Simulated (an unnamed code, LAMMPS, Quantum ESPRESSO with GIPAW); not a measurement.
# Melt-quench, DFT and GIPAW on a model phosphate glass, part 2 of 3

LAMMPS, the unnamed code and Quantum ESPRESSO with GIPAW; PBE.

So far: Making the glass; Relaxation by DFT.

### Step 3. Field gradients

Nuclei with spin above ½ feel the field gradient, which sets the width and offset of their lines. It is a ground-state property, so one SCF run gives it.

This step: DFT, PBE, plane waves, PAW, scalar-relativistic, field gradients; PAW set soft_1, on the relaxed atoms.

The input, input.yaml:

```yaml
crystal:
  lattice:
    - [7.42682122, 0.11998108, 0.24316476]
    - [0.11998108, 7.22469904, -0.33106693]
    - [0.24316476, -0.33106693, 7.1358995]
  atoms:
    - { symbol: P, position: [0.48387788, 0.7034564, 0.40755416] }
    - { symbol: P, position: [0.90351227, 0.66470225, 0.39794725] }
[... 19 atom lines left out ...]
    - { symbol: O, position: [0.11924646, 0.150163, 0.35438092] }
    - { symbol: O, position: [0.76678307, 0.18306018, 0.39621806] }
    - { symbol: O, position: [0.53636337, 0.46713143, 0.88361609] }
    - { symbol: O, position: [0.45791306, 0.7817265, 0.61394312] }
    - { symbol: O, position: [0.96811408, 0.46314379, 0.44078362] }
    - { symbol: O, position: [0.49027317, 0.13856105, -0.00577804] }
  symmetry: { detect: false }
kpoints:
  mp_grid: { grid: [2, 2, 2] }
scf:
  occupations: { method: fixed }
hamiltonian:
  xc: pbe
  pseudopotentials: { kind: paw, frozen_core: stored, paw: { folder: soft_1 } }
output:
  forces: true
  stress: true
  efg: { quadrupole_moments_barn: { Ca: -0.0408, O: -0.02558 } }
  write_density: true
  write_potential: true
  elf: true
  volumetric_format: npy
```

Run with:

```console
$ dft run input.yaml --threads 4 --pin off --max-ram 14336MiB --backend cpu --events-out ev --progress --plain --runs-dir out
```

The program printed:

```text
[... set-up, SCF cycles and energies left out ...]
--- PAW observables at the nuclei: V_zz in 10²¹ V/m², potentials from the cell's mean, atoms counted from 1 ---
  atom   1  P  V_zz =    +8.647947   η = 0.3118   by run symmetry: not_imposed
            electrostatic potential = -1487.700066 V   contact ρ = none
  atom   2  P  V_zz =    -5.557609   η = 0.2270   by run symmetry: not_imposed
            electrostatic potential = -1486.263740 V   contact ρ = none
  atom   3  P  V_zz =    -5.629710   η = 0.2552   by run symmetry: not_imposed
            electrostatic potential = -1486.538812 V   contact ρ = none
  atom   4  P  V_zz =    -8.475698   η = 0.5629   by run symmetry: not_imposed
            electrostatic potential = -1486.896499 V   contact ρ = none
  atom   5  P  V_zz =    +9.061718   η = 0.2903   by run symmetry: not_imposed
            electrostatic potential = -1487.916121 V   contact ρ = none
  atom   6  P  V_zz =    -8.520572   η = 0.5474   by run symmetry: not_imposed
            electrostatic potential = -1486.903749 V   contact ρ = none
  atom   7  Ca V_zz =    -1.892794   η = 0.8915   by run symmetry: not_imposed   C_q = +1.8673 MHz
            electrostatic potential = -2211.984365 V   contact ρ = none
  atom   8  Ca V_zz =    -2.534349   η = 0.3434   by run symmetry: not_imposed   C_q = +2.5002 MHz
            electrostatic potential = -2211.906546 V   contact ρ = none
  atom   9  Ca V_zz =    +3.360161   η = 0.4883   by run symmetry: not_imposed   C_q = -3.3149 MHz
            electrostatic potential = -2212.188907 V   contact ρ = none
  atom  10  O  V_zz =    +8.940114   η = 0.0870   by run symmetry: not_imposed   C_q = -5.5297 MHz
            electrostatic potential = -619.649173 V   contact ρ = none
  atom  11  O  V_zz =    +9.637760   η = 0.1509   by run symmetry: not_imposed   C_q = -5.9612 MHz
            electrostatic potential = -619.188293 V   contact ρ = none
  atom  12  O  V_zz =    +8.467805   η = 0.1735   by run symmetry: not_imposed   C_q = -5.2375 MHz
            electrostatic potential = -619.297841 V   contact ρ = none
  atom  13  O  V_zz =    +9.924279   η = 0.2463   by run symmetry: not_imposed   C_q = -6.1384 MHz
            electrostatic potential = -619.721053 V   contact ρ = none
  atom  14  O  V_zz =   +14.824587   η = 0.2201   by run symmetry: not_imposed   C_q = -9.1693 MHz
            electrostatic potential = -617.711515 V   contact ρ = none
  atom  15  O  V_zz =   +14.669266   η = 0.2673   by run symmetry: not_imposed   C_q = -9.0733 MHz
            electrostatic potential = -617.429652 V   contact ρ = none
  atom  16  O  V_zz =    +8.455018   η = 0.1491   by run symmetry: not_imposed   C_q = -5.2296 MHz
            electrostatic potential = -619.478046 V   contact ρ = none
  atom  17  O  V_zz =    +9.108357   η = 0.1631   by run symmetry: not_imposed   C_q = -5.6337 MHz
            electrostatic potential = -620.075306 V   contact ρ = none
  atom  18  O  V_zz =   +13.195927   η = 0.3820   by run symmetry: not_imposed   C_q = -8.1620 MHz
            electrostatic potential = -618.094223 V   contact ρ = none
  atom  19  O  V_zz =    +8.817306   η = 0.2497   by run symmetry: not_imposed   C_q = -5.4537 MHz
            electrostatic potential = -619.579846 V   contact ρ = none
  atom  20  O  V_zz =   +14.849199   η = 0.2222   by run symmetry: not_imposed   C_q = -9.1846 MHz
            electrostatic potential = -617.554180 V   contact ρ = none
  atom  21  O  V_zz =   +14.058911   η = 0.4356   by run symmetry: not_imposed   C_q = -8.6957 MHz
            electrostatic potential = -617.643851 V   contact ρ = none
  atom  22  O  V_zz =    +9.658591   η = 0.1621   by run symmetry: not_imposed   C_q = -5.9740 MHz
            electrostatic potential = -619.229462 V   contact ρ = none
  atom  23  O  V_zz =    +9.107841   η = 0.0681   by run symmetry: not_imposed   C_q = -5.6334 MHz
            electrostatic potential = -619.667106 V   contact ρ = none
  atom  24  O  V_zz =    +9.433370   η = 0.1684   by run symmetry: not_imposed   C_q = -5.8347 MHz
            electrostatic potential = -620.202031 V   contact ρ = none
  atom  25  O  V_zz =    +9.428514   η = 0.5208   by run symmetry: not_imposed   C_q = -5.8317 MHz
            electrostatic potential = -619.593945 V   contact ρ = none
  atom  26  O  V_zz =   +14.214334   η = 0.3991   by run symmetry: not_imposed   C_q = -8.7919 MHz
            electrostatic potential = -617.592603 V   contact ρ = none
  atom  27  O  V_zz =    +9.291955   η = 0.1869   by run symmetry: not_imposed   C_q = -5.7473 MHz
            electrostatic potential = -619.843952 V   contact ρ = none
--- Band table (eV; the first three rows and the last of 8) ---
[...]
```

Elapsed: 9.5 s, on 4 threads of Arm Neoverse V2, shared host; peak memory 1.2 GiB; 37 s of CPU time.

The largest coupling is 9.2 MHz, on O20 (bridging P-O-P).

ELF in the bc plane at fractional x = 0.458, with atoms of P and Ca and O within 0.2 Å of it. It is the smooth field of the valence electrons, not physical close to the nuclei.

Values, 10 rows by 16 columns, each cell a mean:
```
0.60 0.78 0.69 0.76 0.43 0.31 0.70 0.74 0.78 0.52 0.16 0.74 0.85 0.85 0.68 0.12
0.16 0.26 0.36 0.41 0.14 0.23 0.71 0.75 0.76 0.49 0.07 0.34 0.54 0.49 0.23 0.03
0.05 0.32 0.62 0.76 0.72 0.41 0.23 0.31 0.29 0.09 0.16 0.43 0.53 0.52 0.39 0.09
0.09 0.57 0.82 0.81 0.78 0.48 0.08 0.02 0.01 0.08 0.54 0.80 0.60 0.75 0.77 0.26
0.03 0.21 0.38 0.40 0.31 0.13 0.05 0.19 0.23 0.19 0.42 0.74 0.71 0.69 0.47 0.12
0.06 0.16 0.51 0.66 0.59 0.18 0.30 0.75 0.74 0.72 0.39 0.12 0.33 0.42 0.31 0.26
0.18 0.50 0.84 0.80 0.84 0.39 0.42 0.83 0.73 0.77 0.54 0.31 0.72 0.69 0.74 0.77
0.15 0.24 0.61 0.69 0.56 0.14 0.26 0.65 0.67 0.48 0.23 0.40 0.74 0.70 0.77 0.73
0.11 0.34 0.43 0.38 0.20 0.05 0.03 0.06 0.08 0.05 0.03 0.13 0.33 0.43 0.39 0.17
0.56 0.81 0.71 0.76 0.56 0.22 0.23 0.34 0.38 0.20 0.05 0.37 0.63 0.63 0.37 0.06
```
Columns run along b (7.2 Å), rows up along c (7.1 Å). Atoms in or near the plane, at fractional coordinates: P at (0.70, 0.41), P at (0.29, 0.87), Ca at (0.20, 0.33), O at (0.86, 0.28), O at (0.78, 0.61).

Valence density in the bc plane at fractional x = 0.458, with atoms of P and Ca and O within 0.2 Å of it. It is the smooth field of the valence electrons, not physical close to the nuclei.

Values in e/Å³, 10 rows by 16 columns, each cell a mean:
```
0.4 1.8 3.1 1.9 0.7 0.6 1.0 1.4 1.0 0.3 0.2 1.5 4.2 3.8 1.2 0.2
0.1 0.2 0.5 0.7 0.4 0.6 1.1 1.4 0.8 0.2 0.1 0.5 1.2 0.9 0.3 0.1
0.0 0.2 0.7 1.7 1.2 0.5 0.2 0.2 0.1 0.1 0.1 0.3 0.7 0.6 0.2 0.1
0.1 0.3 1.2 2.3 1.1 0.3 0.1 0.0 0.0 0.1 0.3 2.0 5.8 4.0 0.8 0.1
0.0 0.1 0.2 0.4 0.2 0.1 0.0 0.1 0.1 0.2 0.5 1.6 3.1 1.8 0.4 0.1
0.1 0.2 0.9 1.8 1.1 0.3 0.2 0.8 1.5 1.3 0.7 0.4 0.7 0.6 0.3 0.1
0.2 0.7 3.6 5.9 3.6 0.7 0.4 1.9 3.4 2.0 0.8 0.6 1.5 3.4 3.0 0.8
0.1 0.3 1.4 2.1 1.0 0.2 0.1 0.4 0.5 0.3 0.2 0.3 1.3 4.1 3.4 0.8
0.1 0.2 0.4 0.3 0.1 0.0 0.0 0.0 0.0 0.0 0.0 0.1 0.2 0.4 0.3 0.1
0.4 2.0 4.2 2.0 0.5 0.2 0.2 0.2 0.1 0.1 0.1 0.4 1.4 1.4 0.5 0.1
```
Columns run along b (7.2 Å), rows up along c (7.1 Å). Atoms in or near the plane, at fractional coordinates: P at (0.70, 0.41), P at (0.29, 0.87), Ca at (0.20, 0.33), O at (0.86, 0.28), O at (0.78, 0.61).

### Step 4. Ground state in pw.x

gipaw.x reads the ground state of pw.x, so the SCF is repeated there with files that carry the core reconstruction and a tight threshold.

A patched development version of Quantum ESPRESSO. The PAW files were made with ld1.x from the pslibrary 1.0.0 recipes, with GIPAW reconstruction switched on.

The input, scf.in:

```
&control
  calculation = 'scf'
  prefix = 'x'
  outdir = './tmp/'
  pseudo_dir = './'
/
&system
  ibrav = 0
  nat = 27
  ntyp = 3
  ecutwfc = 50
  ecutrho = 330
  nbnd = 84
  nosym = .true.
/
&electrons
  conv_thr = 1.0d-09
  mixing_beta = 0.7
  electron_maxstep = 100
/
ATOMIC_SPECIES
  P 30.974 P.pbe-n-kjpaw_psl.1.0.0-gipaw.UPF
  Ca 40.078 Ca.pbe-spn-kjpaw_psl.1.0.0-gipaw.UPF
  O 15.999 O.pbe-n-kjpaw_psl.1.0.0-gipaw.UPF
CELL_PARAMETERS angstrom
  7.42682122 0.11998108 0.24316476
  0.11998108 7.22469904 -0.33106693
  0.24316476 -0.33106693 7.13589950
ATOMIC_POSITIONS crystal
  P 0.48387788 0.70345640 0.40755416
  P 0.90351227 0.66470225 0.39794725
  P 0.03107266 0.34173313 0.93066456
  P 0.98180245 0.74815480 -0.00426199
  P 0.43599057 0.28938844 0.86852715
  P 0.94439581 0.25562284 0.33561180
  Ca 0.46469392 0.20420863 0.33173743
  Ca 0.50283794 0.79264987 0.93935226
  Ca 0.17796744 0.97581407 0.62702284
  O 0.80475142 0.84866842 0.99219673
  O 0.15514642 0.82570710 0.92014095
  O 0.94382989 0.79876086 0.55683997
  O 0.39276827 0.20796473 0.67148460
  O 0.70521688 0.65629422 0.34645015
  O 1.01959920 0.69985628 0.20967046
  O 0.99226917 0.20323864 0.77497328
  O 0.40599217 0.51705415 0.35841620
  O 0.22999911 0.36149007 0.98108710
  O 0.43690974 0.85630962 0.28041831
  O 0.92149639 0.30565812 0.12069147
  O 0.95932118 0.54160441 0.88923455
  O 0.11924646 0.15016300 0.35438092
  O 0.76678307 0.18306018 0.39621806
  O 0.53636337 0.46713143 0.88361609
  O 0.45791306 0.78172650 0.61394312
  O 0.96811408 0.46314379 0.44078362
  O 0.49027317 0.13856105 -0.00577804
K_POINTS automatic
  2 2 2 1 1 1
```

Run with:

```console
$ mpirun -np 4 pw.x -nk 2 -in scf.in > scf.out
```

The program printed:

```text
bravais-lattice index     =            0
     lattice parameter (alat)  =      14.0440  a.u.
     unit-cell volume          =    2574.6548 (a.u.)^3
     number of atoms/cell      =           27
     number of atomic types    =            3
     number of electrons       =       168.00
     number of Kohn-Sham states=           84
     kinetic-energy cutoff     =      50.0000  Ry
     charge density cutoff     =     330.0000  Ry
     scf convergence threshold =      1.0E-09
     mixing beta               =       0.7000
     number of iterations used =            8  plain     mixing
     Exchange-correlation= SLA-PW-PBX-PBC
                           (   1   4   3   4   0   0   0)
[...]
P                 5.00    30.97400     P ( 1.00)
     Ca               10.00    40.07800     Ca( 1.00)
     O                 6.00    15.99900     O ( 1.00)

     No symmetry found
[...]
number of k points=     4
[...]
Dense  grid:   260633 G-vectors     FFT dimensions: (  81,  80,  80)

     Smooth grid:   123035 G-vectors     FFT dimensions: (  64,  64,  64)

     Check: negative core charge=   -0.000004

     Initial potential from superposition of free atoms

     starting charge     167.9845, renormalised to     168.0000
     Starting wfcs are  120 randomized atomic wfcs

     Self-consistent Calculation

     iteration #  1     ecut=    50.00 Ry     beta= 0.70
     Davidson diagonalization with overlap
     ethr =  1.00E-02,  avg # of iterations =  2.0

     total energy              =   -1478.71841848 Ry
     estimated scf accuracy    <       9.76724802 Ry

     iteration #  2     ecut=    50.00 Ry     beta= 0.70
     Davidson diagonalization with overlap
     ethr =  5.81E-03,  avg # of iterations =  8.5

     total energy              =   -1484.07862443 Ry
     estimated scf accuracy    <       9.04130082 Ry

     iteration #  3     ecut=    50.00 Ry     beta= 0.70
     Davidson diagonalization with overlap
     ethr =  5.38E-03,  avg # of iterations =  2.0

     total energy              =   -1483.66724315 Ry
     estimated scf accuracy    <       2.53891504 Ry

     iteration #  4     ecut=    50.00 Ry     beta= 0.70
     Davidson diagonalization with overlap
     ethr =  1.51E-03,  avg # of iterations =  6.8

     total energy              =   -1485.95511359 Ry
     estimated scf accuracy    <       1.25903498 Ry

     iteration #  5     ecut=    50.00 Ry     beta= 0.70
     Davidson diagonalization with overlap
     ethr =  7.49E-04,  avg # of iterations =  2.0

     total energy              =   -1485.54925587 Ry
     estimated scf accuracy    <       0.65838800 Ry

     iteration #  6     ecut=    50.00 Ry     beta= 0.70
     Davidson diagonalization with overlap
     ethr =  3.92E-04,  avg # of iterations =  7.0

     total energy              =   -1485.85084568 Ry
     estimated scf accuracy    <       1.41406397 Ry

[...]
total energy              =   -1485.98377921 Ry
[...]
iteration # 45     ecut=    50.00 Ry     beta= 0.70
     Davidson diagonalization with overlap
     ethr =  9.00E-12,  avg # of iterations =  6.5

     total energy              =   -1485.98377922 Ry
     estimated scf accuracy    <          7.0E-09 Ry

     iteration # 46     ecut=    50.00 Ry     beta= 0.70
     Davidson diagonalization with overlap
     ethr =  4.19E-12,  avg # of iterations =  3.2

     total energy              =   -1485.98377922 Ry
     estimated scf accuracy    <          1.4E-09 Ry

     iteration # 47     ecut=    50.00 Ry     beta= 0.70
     Davidson diagonalization with overlap
     ethr =  8.16E-13,  avg # of iterations =  5.0

     End of self-consistent calculation
     [one-electron energies left out]

!    total energy              =   -1485.98377922 Ry
     total all-electron energy =    -10899.021452 Ry
     estimated scf accuracy    <          8.3E-11 Ry

     The total energy is the sum of the following terms:
     one-electron contribution =    -431.84983782 Ry
     hartree contribution      =     301.19881801 Ry
     xc contribution           =    -199.73739985 Ry
     ewald contribution        =    -551.32415048 Ry
     one-center paw contrib.   =    -604.27120908 Ry

     convergence has been achieved in  47 iterations
[...]
JOB DONE.
```

(Part 2 of 3 ends here.)

[Banner, clock, file and message-heading lines were taken out of the pw.x and gipaw.x logs.]

[Logs are printed without paths, hosts, clocks, repeated set-up lines and the standing remarks that a program may print on its own settings, such as how far it seeks lower states.]

[Hosts, paths, dates, database ids (printed as entryN), source tags and the programs' standing remarks are cut or masked in the printed files.]

[Where a shifted k mesh is named, it is that of the shielding runs; field gradients and relaxations by the unnamed code can have run on the unshifted mesh.]

[This study's Quantum ESPRESSO runs used a patched development version (8.0dev).]
